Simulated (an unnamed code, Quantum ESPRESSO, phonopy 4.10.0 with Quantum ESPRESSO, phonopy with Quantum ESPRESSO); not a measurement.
# CdF2 (P-3m1): what a setting does to phonons from forces

Wanted: convergence of finite-displacement phonons of CdF2 (P-3m1).

Method: DFT LDA, scalar-relativistic, plane waves, JTH PAW pseudopotentials (first level), in Quantum ESPRESSO 7.5.

**1. Starting point**

The cell holds 3 atoms: 1 Cd and 2 F. Its edges and angles: a = 3.350 Å, b = 3.350 Å, c = 20.000 Å, α = 90.0°, β = 90.0°, γ = 120.0°. Vacuum lies along c.

Structure file:

```cif
data_structure
_symmetry_space_group_name_H-M 'P 1'
_symmetry_Int_Tables_number 1
_cell_length_a 3.3500
_cell_length_b 3.3500
_cell_length_c 20.0000
_cell_angle_alpha 90.000
_cell_angle_beta 90.000
_cell_angle_gamma 120.000
_cell_volume 194.38
loop_
_atom_site_label
_atom_site_type_symbol
_atom_site_fract_x
_atom_site_fract_y
_atom_site_fract_z
_atom_site_occupancy
Cd1 Cd 0.00000 0.00000 0.50000 1
F2 F 0.33333 0.66667 0.54750 1
F3 F 0.66667 0.33333 0.45250 1
```

**2. A first look**

A cheap run with smearing and empty bands tells whether the crystal has a gap, which sets the smearing width and the k meshes later on.

This step: DFT LDA, scalar-relativistic, plane waves, PAW; PAW set soft_1 (unnamed code).

Input file input.yaml:

```yaml
crystal:
  lattice:
    - [3.35, 0.0, 0.0]
    - [-1.675, 2.90119, 0.0]
    - [0.0, 0.0, 20.0]
  atoms:
    - { symbol: Cd, position: [0.0, 0.0, 0.5] }
    - { symbol: F, position: [0.333333, 0.666667, 0.5475] }
    - { symbol: F, position: [0.666667, 0.333333, 0.4525] }
kpoints:
  mp_grid: { grid: [6, 6, 1] }
hamiltonian:
  xc: lda
  pseudopotentials: { kind: paw, paw: { folder: soft_1 }, xc_functional: pbe }
scf:
  occupations: { method: gaussian, width: 0.1 }
output:
  forces: true
  stress: true
  eigenvalues: true
```

Launch:

```console
dft run input.yaml --threads 4 --pin off --max-ram 9216MiB --backend cpu --events-out ev --progress --plain --runs-dir out
```

Then come: the level's own cell, Quantum ESPRESSO LDA; displaced cells, cutoff 65 Ry; from forces to phonons, cutoff 65 Ry; displaced cells, cutoff 20 Ry; from forces to phonons, cutoff 20 Ry; the two compared: Quantum ESPRESSO LDA JTH PAW 65 (own cell) and Quantum ESPRESSO LDA JTH PAW 20; forces on displaced atoms, cutoff 30 Ry; from forces to phonons, cutoff 30 Ry; the two compared: Quantum ESPRESSO LDA JTH PAW 65 (own cell) and Quantum ESPRESSO LDA JTH PAW 30; forces on displaced atoms, cutoff 40 Ry; force constants by phonopy, cutoff 40 Ry; side by side: Quantum ESPRESSO LDA JTH PAW 65 (own cell) and Quantum ESPRESSO LDA JTH PAW 40; forces on displaced atoms, cutoff 50 Ry; from forces to phonons, cutoff 50 Ry; the two compared: Quantum ESPRESSO LDA JTH PAW 65 (own cell) and Quantum ESPRESSO LDA JTH PAW 50; the ladder. Settings of the main run: X LDA, P JTH PAW, cutoff 65 Ry, smearing width 0.002 Ry, 9×9×1 k-mesh, own relaxed cell on, 1×1×1 supercell, displacement 0.02 Å, n displaced cells 5.

**Question.** What will these runs give for the highest and lowest optical mode, Quantum ESPRESSO LDA JTH PAW 65 (own cell); highest and lowest optical mode, Quantum ESPRESSO LDA JTH PAW 40; highest and lowest optical mode, Quantum ESPRESSO LDA JTH PAW 50; and highest optical zone-centre mode (first level)?

Of the settings tried, Quantum ESPRESSO LDA JTH PAW 40 and Quantum ESPRESSO LDA JTH PAW 50 hold all modes within 3 cm⁻¹ of the first run, whose highest mode lies at 316 cm⁻¹. With Quantum ESPRESSO LDA the optical modes of CdF2 at the zone centre run from 257 to 316 cm⁻¹, so it is stable at Γ. No row of the table has an imaginary mode at the zone centre; other wavevectors were not solved.

* highest and lowest optical mode, Quantum ESPRESSO LDA JTH PAW 65 (own cell): 316 and 257 cm⁻¹
* highest and lowest optical mode, Quantum ESPRESSO LDA JTH PAW 20: 333 and 286 cm⁻¹
* highest and lowest optical mode, Quantum ESPRESSO LDA JTH PAW 30: 321 and 264 cm⁻¹
* highest and lowest optical mode, Quantum ESPRESSO LDA JTH PAW 40: 316 and 257 cm⁻¹
* highest and lowest optical mode, Quantum ESPRESSO LDA JTH PAW 50: 316 and 257 cm⁻¹
* highest optical zone-centre mode (no LO-TO term) (first level): 316.2 cm⁻¹

Against the first run, Quantum ESPRESSO LDA JTH PAW 40 comes nearest (0.8 cm⁻¹ at most) and Quantum ESPRESSO LDA JTH PAW 20 is farthest (29.2 cm⁻¹). The first run is the reference of this series, not a converged limit; all members share its relaxed cell. These are harmonic frequencies at zero temperature: anharmonic shifts and linewidths and thermal expansion are left out. The sheet is repeated along c with vacuum between and no cut of the Coulomb interaction. The unnamed code's run uses PAW files made for PBE under another functional. The sheet was typed on a prototype.

Wall times in the study that this comes from, which may hold more runs than are used here (LDA, CdF2, 3 atoms), all on 4 threads of Arm Neoverse N1, shared host:

| program | run | k-mesh | cutoff | supercell | runs | wall time |
| --- | --- | --- | --- | --- | --- | --- |
| unnamed code | SCF | 6×6×1 | 420 eV | – | 1 | 1.1 s |

[Host names and launcher messages were left out of these logs when they were recorded.]

[Logs are printed without paths, hosts, clocks, repeated set-up lines and the standing remarks that a program may print on its own settings, such as how far it seeks lower states.]

[Hosts, paths, dates, database ids (printed as entryN), source tags and the programs' standing remarks are cut or masked in the printed files.]
